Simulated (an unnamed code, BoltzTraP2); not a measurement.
# Carriers in Lu2PN (invented, CuAu-ordered zincblende type)

Aim: where do the bands of Lu2PN (invented, CuAu-ordered zincblende type) have their extrema, how heavy are electrons and holes, and what Seebeck coefficient follows?

Program: the unnamed code. Level of theory: DFT PBE, scalar-relativistic, plane waves, PAW. Results are calculated unless marked as measured.

## Step 1: The starting structure

It takes space group P-4m2 (No. 115, tetragonal). Conventional cell: a = 4.491 Å, b = 4.491 Å, c = 6.351 Å, α = 90.00°, β = 90.00°, γ = 90.00°. Nearest to N lie 4 Lu at 2.75 Å. Nearest to P lie 4 Lu at 2.75 Å. Lu has 2 N at 2.75 Å and 2 P at 2.75 Å nearest. Farther neighbours and most contacts between anions are not listed.

As a file:

```cif
data_structure
_symmetry_space_group_name_H-M 'P-4m2'
_symmetry_Int_Tables_number 115
_cell_length_a 4.4907
_cell_length_b 4.4907
_cell_length_c 6.3509
_cell_angle_alpha 90.000
_cell_angle_beta 90.000
_cell_angle_gamma 90.000
_cell_volume 128.08
loop_
_atom_site_label
_atom_site_type_symbol
_atom_site_symmetry_multiplicity
_atom_site_Wyckoff_symbol
_atom_site_fract_x
_atom_site_fract_y
_atom_site_fract_z
_atom_site_occupancy
N1 N 1 a 0.00000 0.00000 0.00000 1
P1 P 1 c 0.50000 0.50000 0.50000 1
Lu1 Lu 2 g 0.00000 0.50000 0.25000 1
```

## Step 2: A first look on a coarse mesh

A coarse mesh with broad smearing shows cheaply whether there is a gap and how far the cell is from rest. The later settings follow from it.

input.yaml reads:

```yaml
crystal:
  lattice:
    - [4.49073, 0.0, 0.0]
    - [0.0, 4.49073, 0.0]
    - [0.0, 0.0, 6.35085]
  atoms:
    - { symbol: "N", position: [0.0, 0.0, 0.0] }
    - { symbol: P, position: [0.5, 0.5, 0.5] }
    - { symbol: Lu, position: [0.0, 0.5, 0.25] }
    - { symbol: Lu, position: [0.5, 0.0, 0.75] }
kpoints:
  mp_grid: { grid: [4, 4, 4] }
hamiltonian:
  xc: pbe
scf:
  occupations: { method: gaussian, width: 0.1 }
output:
  forces: true
  stress: true
  eigenvalues: true
```

Started as:

```console
dft run input.yaml --threads 2 --pin off --max-ram 5120MiB --backend cpu --events-out ev --progress --plain --runs-dir out
```

Numbers of over 12 decimals in the logs are rounded to 6 here.

Output:

```text
Engine: dft, aarch64-unknown-linux-gnu
Pseudopotentials: kind: paw
Pseudopotential: N, paw, valence charge 5, recommended cutoff 420 eV (normal), N.paw
Pseudopotential: P, paw, valence charge 5, recommended cutoff 420 eV (normal), P.paw
Pseudopotential: Lu, paw, valence charge 25, recommended cutoff 420 eV (normal), Lu.paw
Functional definition: PBE
  parameter kappa = 0.804
  parameter beta = 0.066725
  exchange = pbe_x(kappa = kappa, mu = beta*pi^2/3)
  correlation = pbe_c(beta = beta)
Crystal: 4 atoms, lattice volume = 128.075 Å³
Basis set: ecut = 420 eV, 2477 PW (Γ), exchange–correlation on 64×64×90 points (8 copies of the dense FFT grid, shifted against one another)
Bands: 36, of which v1, the nominal top of the filled ones, is band 30 counted from 1 (29 counted from 0)
Symmetry: 8 space group operations
Space group: P-4m2 (ITA 115), of the structure as read, at distance tolerance 5.0e-5 Å
k-points: 18 of 64 (time reversal used)
Non-local potential: N, projectors of the file, l = 0: 2, l = 1: 2, l = 2: 1
Non-local potential: P, projectors of the file, l = 0: 2, l = 1: 2, l = 2: 2
Non-local potential: Lu, projectors of the file, l = 0: 3, l = 1: 2, l = 2: 2, l = 3: 3
PAW form: soft (Blöchl's): semilocal exchange-correlation on the pseudo side does not see the compensation charge
PAW one-centre angular grid: N, 110 points (default); XC on 64 Gauss nodes
PAW one-centre angular grid: P, 110 points (default); XC on 64 Gauss nodes
PAW one-centre angular grid: Lu, 590 points (default); XC on 64 Gauss nodes
Initial density: superposition of atomic densities (neutral atoms: chi_scale 0, normalization atom), corrected by the library's trained network
Initial wavefunctions: pseudopotential atomic-orbital guess
Functional: x = pbe(κ = 0.804, μ = 0.219515), c = pbe(β = 0.066725)
SCF iter   1: F=—  HF=-30606.058692 eV  |F-HF|=—  |Δ(HF+E_count)|=         —  Δρ=3.68e-3  dr2=3.00e-2  ethr=1.77e-3  ⟨swp⟩=6.7  Hψ=2975  notcnv=0
preconditioner: auto → Resta (q_TF=auto, 2.404 Å⁻¹)  ε∞=9.8  [insulator: Δε(μ)=0.994 eV  Ē_g=7.340 eV  σ=0.100 eV  W_gap=1.00  n_scr=28 (ndim 8)  ℏωp=21.8 eV  f_vac=0.130  D(μ)=0.00/eV (n_scr^D=0)  ε∞_Penn≈9.8]
SCF iter   2: F=—  HF=-30606.055531 eV  |F-HF|=—  |Δ(HF+E_count)|=   3.16e-3  Δρ=2.40e-3  dr2=8.37e-3  ethr=5.01e-5  ⟨swp⟩=2.9  Hψ=1542  notcnv=0  defer=7
SCF iter   3: F=—  HF=-30606.055078 eV  |F-HF|=—  |Δ(HF+E_count)|=   4.53e-4  Δρ=1.03e-3  dr2=2.34e-3  ethr=1.40e-5  ⟨swp⟩=2.0  Hψ=1009  notcnv=0
automatic band count: iteration 3 solves 35 bands in place of 36: the levels show a gap, and the empty bands left out lie too high to hold charge; the band table lists the bands solved (type scf.n_extra_bands for more)
SCF iter   4: F=—  HF=-30606.056361 eV  |F-HF|=—  |Δ(HF+E_count)|=   1.28e-3  Δρ=4.79e-4  dr2=6.53e-4  ethr=3.90e-6  ⟨swp⟩=2.0  Hψ=798  notcnv=0
SCF iter   5: F=—  HF=-30606.056670 eV  |F-HF|=—  |Δ(HF+E_count)|=   3.08e-4  Δρ=2.17e-4  dr2=8.98e-5  ethr=1.09e-6  ⟨swp⟩=2.0  Hψ=1052  notcnv=0
SCF iter   6: F=—  HF=-30606.056698 eV  |F-HF|=—  |Δ(HF+E_count)|=   2.84e-5  Δρ=1.36e-4  dr2=3.17e-5  ethr=1.50e-7  ⟨swp⟩=2.6  Hψ=1356  notcnv=0
SCF iter   7: F=—  HF=-30606.056747 eV  |F-HF|=—  |Δ(HF+E_count)|=   4.89e-5  Δρ=4.61e-5  dr2=2.76e-6  ethr=5.29e-8  ⟨swp⟩=2.0  Hψ=1158  notcnv=0
SCF iter   8: F=—  HF=-30606.056750 eV  |F-HF|=—  |Δ(HF+E_count)|=   2.74e-6  Δρ=2.04e-5  dr2=5.72e-7  ethr=4.61e-9  ⟨swp⟩=2.0  Hψ=1136  notcnv=0
SCF iter   9: F=—  HF=-30606.056750 eV  |F-HF|=—  |Δ(HF+E_count)|=   7.33e-7  Δρ=8.93e-6  dr2=1.08e-7  ethr=9.54e-10  ⟨swp⟩=2.0  Hψ=1132  notcnv=0
SCF iter  10: F=-30606.056751 eV  HF=-30606.056751 eV  |F-HF|=5.66e-9  |Δ(HF+E_count)|=   8.89e-8  Δρ=2.63e-6  dr2=1.08e-8  ethr=1.67e-10  ⟨swp⟩=11.1  Hψ=3848  notcnv=0
SCF 1 converged in 10 iterations: F = -30606.056751 eV  dr2 = 1.08e-8
  greatest PAW one-centre occupation: 0.997 electrons in one spin orbital (limit 2), on the Lu atom at site 2 (counted from 0), in its partial waves of l = 0
SCF converged after 10 iterations
Free energy (F): -30606.056751 eV
Harris-Foulkes:  -30606.056751 eV  (|F-HF|=5.66e-9)
Internal energy: -30606.056751 eV  (E = F + TS)
E sigma→0 (E₀):  -30606.056751 eV
Fermi energy:    6.213058 eV
--- Per-component energies (eV) ---
  E_band       = -393.099276
  E_kinetic    = 1010.152460
  E_local      = -16612.296575  (includes V_loc(G=0)·N_el)
  E_nonlocal   = 1231.910903
  E_hartree    = 6966.463565
  E_xc         = -549.522624
  E_vxc        = -642.143104  (∫ρ·V_xc dr)
  E_paw        = -15441.108740  (= ΣΔE_a)
  E_vpaw       = 686.351517  (= ΣTr[D̂ρ^β])
  E_aug_tail   = 0.000146  (compensation charges beyond the density's cutoff)
  E_ewald      = -7211.655887
  E_smearing   = -0.000000  (= −TS)
  E_closure    = -0.000000  (closes the sum)
  Σ components = -30606.056751   (vs F -30606.056751, Δ=0.00e0)
--- Forces (eV/Å), atoms counted from 1 ---
  atom   1  N      0.00000000     0.00000000     0.00000000
  atom   2  P      0.00000000     0.00000000     0.00000000
  atom   3  Lu     0.00000000     0.00000000    -2.16362015
  atom   4  Lu     0.00000000     0.00000000     2.16362015
  max |Σ_I F_I| component: 4.44e-16 eV/Å
--- Stress (GPa, compression-positive) ---
      -13.049963       0.000000      -0.000000
        0.000000     -13.049963       0.000000
       -0.000000       0.000000     -13.125132
  P = ⅓ Tr σ = -13.0750 GPa (-130.750 kbar)
--- Band table (eV; the first three rows and the last of 18) ---
  k-point 0: bands = [... 26 lower, 4.6160, 5.0945, 5.6055, 5.6055, 6.6910, 7.1525, 8.5838, 9.1477, ... 1 higher]
  k-point 1: bands = [... 26 lower, 4.6284, 4.7332, 5.5577, 5.5577, 7.2904, 7.5130, 8.6917, 9.2441, ... 1 higher]
  k-point 2: bands = [... 26 lower, 4.6420, 4.6420, 5.5099, 5.5099, 7.6895, 8.1151, 8.7948, 9.3990, ... 1 higher]
  k-point 17: bands = [... 26 lower, 4.8738, 4.8738, 4.9040, 5.6677, 7.0946, 7.5169, 8.6671, 8.6671, ... 1 higher]
```

Wall time 4.8 s (2 threads of Arm Neoverse V2, shared host); peak memory 0.37 GiB; 9.3 s of CPU time.

Reading the cycles: dr2 is the Hartree energy of the density residual (eV), the measure of convergence; HF is the Harris–Foulkes estimate of the energy, which meets the free energy F at convergence.

A gap read on the k-mesh alone can miss the band edges.

This step gave:

```
free energy                         : -30606.0568 eV
pressure                            : -13.08 GPa
energy per atom                     : -7651.5142 eV
volume per atom                     : 32.02 Å³
VBM k                               : -0.5, -0.5, 0
CBM k                               : 0, 0, 0
gap on the ground-state mesh        : 0.9565 eV
direct gap on the ground-state mesh : 1.086 eV
```

Force by atom:

```csv
atom,x (eV/Å),y (eV/Å),z (eV/Å),size
N1,0.00,0.00,0.00,0.00
P2,0.00,0.00,0.00,0.00
Lu3,0.00,0.00,-2.16,2.16
Lu4,0.00,0.00,2.16,2.16
```

The cell starts stretched (-13.1 GPa), and the mesh shows a gap of 0.96 eV.

## Step 3: Rough relaxation

The start is far from rest, so a rough relaxation on the coarse mesh comes first.

Edit input.yaml of step 2 so:

```diff
@@ -20 +20,6 @@
   eigenvalues: true
+relax:
+  adjacent_minimum: "off"
+  f_tol: 0.05
+  max_steps: 80
+  cell: { stress_tol: 0.5 }
```

Output:

```text
[...]
Crystal: 4 atoms, lattice volume = 128.075 Å³
Basis set: ecut = 420 eV, 2477 PW (Γ), exchange–correlation on 64×64×90 points (8 copies of the dense FFT grid, shifted against one another)
Bands: 36, of which v1, the nominal top of the filled ones, is band 30 counted from 1 (29 counted from 0)
Symmetry: 8 space group operations
[...]
k-points: 18 of 64 (time reversal used)
[...]
SCF iter   1: F=—  HF=-30606.058692 eV  |F-HF|=—  |Δ(HF+E_count)|=         —  Δρ=3.68e-3  dr2=3.00e-2  ethr=1.77e-3  ⟨swp⟩=6.6  Hψ=2973  notcnv=0
[...]
SCF iter  10: F=-30606.056751 eV  HF=-30606.056751 eV  |F-HF|=5.65e-9  |Δ(HF+E_count)|=   8.95e-8  Δρ=2.71e-6  dr2=1.11e-8  ethr=1.67e-10  ⟨swp⟩=12.8  Hψ=4103  notcnv=0
SCF 1 converged in 10 iterations: F = -30606.056751 eV  dr2 = 1.11e-8
[...]
relax step   1: F+E_penalty+E_count = -30606.05675055 eV  Δ(F+E_penalty+E_count) = +0.000e0 eV  max|allowed force component| = 2.164e0 eV/Å  Δτ_max = 0.0000 Å  P = -13.075 GPa  Ω = 128.075 Å³  (10 SCF iters, dr2 threshold 1.00e-7 eV, accepted)
Crystal: 4 atoms, lattice volume = 114.490 Å³
Basis set: ecut = 420 eV, 2245 PW (Γ), exchange–correlation on 64×64×90 points (8 copies of the dense FFT grid, shifted against one another)
[...]
iter 1 solved again at ethr=3.81e-4 eV; its pass at ethr=3.10e-3 eV (dr2=2.29e-1 eV) is discarded
[...]
SCF iter   9: F=-30607.801186 eV  HF=-30607.801186 eV  |F-HF|=2.73e-9  |Δ(HF+E_count)|=   1.22e-6  Δρ=6.32e-6  dr2=6.77e-8  ethr=6.67e-10  ⟨swp⟩=13.9  Hψ=4433  notcnv=0
SCF 2 converged in 9 iterations: F = -30607.801186 eV  dr2 = 6.77e-8
[...]
relax step   2: F+E_penalty+E_count = -30607.80118599 eV  Δ(F+E_penalty+E_count) = -1.744e0 eV  max|allowed force component| = 1.033e0 eV/Å  Δτ_max = 0.1948 Å  P = -12.617 GPa  Ω = 114.490 Å³  energy of the carried Pulay correction = +9.112e-3 eV  (9 SCF iters, dr2 threshold 4.00e-7 eV, accepted)
Crystal: 4 atoms, lattice volume = 99.066 Å³
Basis set: ecut = 420 eV, 1923 PW (Γ), exchange–correlation on 64×64×90 points (8 copies of the dense FFT grid, shifted against one another)
[...]
SCF iter   8: F=-30608.962542 eV  HF=-30608.962541 eV  |F-HF|=1.92e-7  |Δ(HF+E_count)|=   3.57e-6  Δρ=1.22e-5  dr2=1.53e-7  ethr=6.67e-10  ⟨swp⟩=11.7  Hψ=3619  notcnv=0
SCF 3 converged in 8 iterations: F = -30608.962542 eV  dr2 = 1.53e-7
[...]
relax step   3: F+E_penalty+E_count = -30608.96254156 eV  Δ(F+E_penalty+E_count) = -1.161e0 eV  max|allowed force component| = 3.722e-1 eV/Å  Δτ_max = 0.0970 Å  P = -7.560 GPa  Ω = 99.066 Å³  energy of the carried Pulay correction = +2.079e-2 eV  (8 SCF iters, dr2 threshold 4.00e-7 eV, accepted)
[...]
relax step   4: F+E_penalty+E_count = -30609.21282569 eV  Δ(F+E_penalty+E_count) = -2.503e-1 eV  max|allowed force component| = 9.903e-2 eV/Å  Δτ_max = 0.0519 Å  P = +4.240 GPa  Ω = 84.497 Å³  energy of the carried Pulay correction = +3.337e-2 eV  (9 SCF iters, dr2 threshold 4.00e-7 eV, accepted)
[...]
relax step   5: F+E_penalty+E_count = -30609.25986905 eV  Δ(F+E_penalty+E_count) = -4.704e-2 eV  max|allowed force component| = 4.660e-2 eV/Å  Δτ_max = 0.0112 Å  P = -0.635 GPa  Ω = 89.164 Å³  energy of the carried Pulay correction = +2.916e-2 eV  (8 SCF iters, dr2 threshold 4.00e-7 eV, accepted)
[...]
relax step   6: F+E_penalty+E_count = -30609.26261494 eV  Δ(F+E_penalty+E_count) = -2.746e-3 eV  max|allowed force component| = 2.975e-2 eV/Å  Δτ_max = 0.0041 Å  P = -0.045 GPa  Ω = 88.518 Å³  energy of the carried Pulay correction = +2.973e-2 eV  (6 SCF iters, dr2 threshold 4.00e-7 eV, accepted)
Basis set: ecut = 420 eV, 1723 PW (Γ), exchange–correlation on 54×54×80 points (8 copies of the dense FFT grid, shifted against one another)
[...]
SCF iter   6: F=-30609.254509 eV  HF=-30609.254509 eV  |F-HF|=4.14e-9  |Δ(HF+E_count)|=   6.23e-8  Δρ=2.87e-6  dr2=3.13e-9  ethr=6.67e-12  ⟨swp⟩=6.5  Hψ=4435  notcnv=0
SCF 7 converged in 6 iterations: F = -30609.254509 eV  dr2 = 3.13e-9
relax step   7: F+E_penalty+E_count = -30609.25450944 eV  Δ(F+E_penalty+E_count) = +8.106e-3 eV  max|allowed force component| = 2.873e-2 eV/Å  Δτ_max = 0.0000 Å  P = -0.164 GPa  Ω = 88.518 Å³  stress off target by 3.34e-1 GPa  SCF on the basis re-selected at this cell (its energy is not comparable with the rows above)  (6 SCF iters)
basis re-selected at this cell: Δ(F+E_penalty+E_count) = +8.106e-3 eV, ΔP = -0.119 GPa vs the last step (what re-selecting the basis moved, of the pressure what is left beyond the Pulay correction that the steps carried, after the strain that the cell walked since its last selection, with what the two solves' SCF thresholds leave and, on support functions, any second-order correction that the steps lacked; it is no measure of the basis error at this ecutwfc). The dense FFT grid was sized anew with the basis: this SCF ran on 27×27×40 points, the steps before it on 32×32×45, so part of this shift can come from that change (see relax.cell in the input reference). [rest of the remark cut]
SCF converged after 6 iterations
Free energy (F): -30609.254509 eV
[...]
Internal energy: -30609.254237 eV  (E = F + TS)
E sigma→0 (E₀):  -30609.254373 eV
Entropy (-TS):   -0.000272 eV (-0.068 meV/atom)
Fermi energy:    9.951119 eV
[...]
--- Forces (eV/Å), atoms counted from 1 ---
  atom   1  N      0.00000000     0.00000000     0.00000000
  atom   2  P     -0.00000000     0.00000000    -0.00000000
  atom   3  Lu    -0.00000000     0.00000000    -0.02873287
  atom   4  Lu    -0.00000000     0.00000000     0.02873287
  max |Σ_I F_I| component: 4.72e-16 eV/Å
--- Stress (GPa, compression-positive) ---
       -0.078449       0.000000       0.000000
        0.000000      -0.078449       0.000000
        0.000000       0.000000      -0.334348
  P = ⅓ Tr σ = -0.1637 GPa (-1.637 kbar)
--- Band table (eV; the first three rows and the last of 18) ---
  k-point 0: bands = [... 26 lower, 8.1246, 8.3338, 9.7448, 9.7448, 10.0920, 12.7964, 13.4104, 13.9844, ... 2 higher]
  k-point 1: bands = [... 26 lower, 8.1711, 8.1711, 9.5966, 9.5966, 10.9004, 13.2395, 13.9764, 14.1283, ... 2 higher]
  k-point 2: bands = [... 26 lower, 8.2263, 8.2263, 9.4479, 9.4479, 11.5593, 13.2888, 14.3312, 14.6421, ... 2 higher]
  k-point 17: bands = [... 26 lower, 8.2895, 8.2895, 9.0504, 9.3827, 10.7957, 12.0269, 12.9958, 12.9958, ... 2 higher]
--- Relaxed structure (6 steps of the walk, 6 accepted, 1 SCFs on fresh bases) ---
  F+E_penalty+E_count = -30609.25450944 eV   max|allowed force component| = 2.873e-2 eV/Å   (the final SCF, on the basis selected at the relaxed cell)
  cell:  # Å, volume = 88.5184 Å³
    - [3.974481, 0.0, 0]
    - [0.0, 3.974481, 0.0]
    - [0, 0.0, 5.603671]
  atoms:
    - { symbol: N, position: [0, 0.0, -5.462964724333931e-19] }
    - { symbol: P, position: [0.5, 0.5, 0.5] }
    - { symbol: Lu, position: [0, 0.5, 0.197011] }
    - { symbol: Lu, position: [0.5, 0.0, 0.802989] }
```

Wall time 34 s (2 threads); peak memory 0.4 GiB; 66 s of CPU time.

Relaxation path:

```csv
step,energy less that of the first step (eV),largest force component (eV/Å),pressure (GPa),volume (Å³)
1,0.0000,2.1636,-13.08,128.08
2,-1.7444,1.0332,-12.62,114.49
3,-2.9058,0.3722,-7.56,99.07
4,-3.1561,0.0990,4.24,84.50
5,-3.2031,0.0466,-0.64,89.16
6,-3.2059,0.0297,-0.04,88.52
7*,-3.1978,0.0287,-0.16,88.52
```

Relaxation steps marked * repeat the geometry before them on a plane-wave basis chosen anew for their cell, so energy and pressure can jump there.

Forces are held to the 8 operations that the run works with; a distortion that breaks them can't arise in this run.

```csv
"conventional cell, symmetrised",before,after,change
a (Å),4.491,3.974,-11.5 %
b (Å),4.491,3.974,-11.5 %
c (Å),6.351,5.604,-11.8 %
volume (Å³/atom),32.02,22.13,-30.9 %
```

The atoms that moved most (Å, as changes of fractional coordinates times the final cell):

```csv
atom,dx,dy,dz,length
Lu3,0.000,0.000,-0.297,0.297
Lu4,0.000,0.000,0.297,0.297
```

The relaxed structure:

```xyz
4
Lattice="3.9745 0.0000 0.0000 0.0000 3.9745 0.0000 0.0000 0.0000 5.6037" Properties=species:S:1:pos:R:3 pbc="T T T"
N     0.0000    0.0000    0.0000
P     1.9872    1.9872    2.8018
Lu    0.0000    1.9872    1.1040
Lu    1.9872    0.0000    4.4997
```

Numbers from this step:

* free energy: -30609.2545 eV
* energy at zero smearing: -30609.2544 eV
* pressure: -0.1637 GPa
* energy per atom: -7652.3136 eV
* volume per atom: 22.13 Å³
* VBM k: 0, -0.5, 0
* gap on the ground-state mesh: 0.3139 eV
* direct gap on the ground-state mesh: 0.3472 eV

The relaxation ends with a largest force component of 0.029 eV/Å and a pressure of -0.16 GPa.

[end of part 1 of 3]

[Launcher and loader lines and one remark on files are left out of these logs.]

[Logs are printed without paths, hosts, clocks, repeated set-up lines and the standing remarks that a program may print on its own settings, such as how far it seeks lower states.]

[Hosts, paths, dates, database ids (printed as entryN), source tags and the programs' standing remarks are cut or masked in the printed files.]
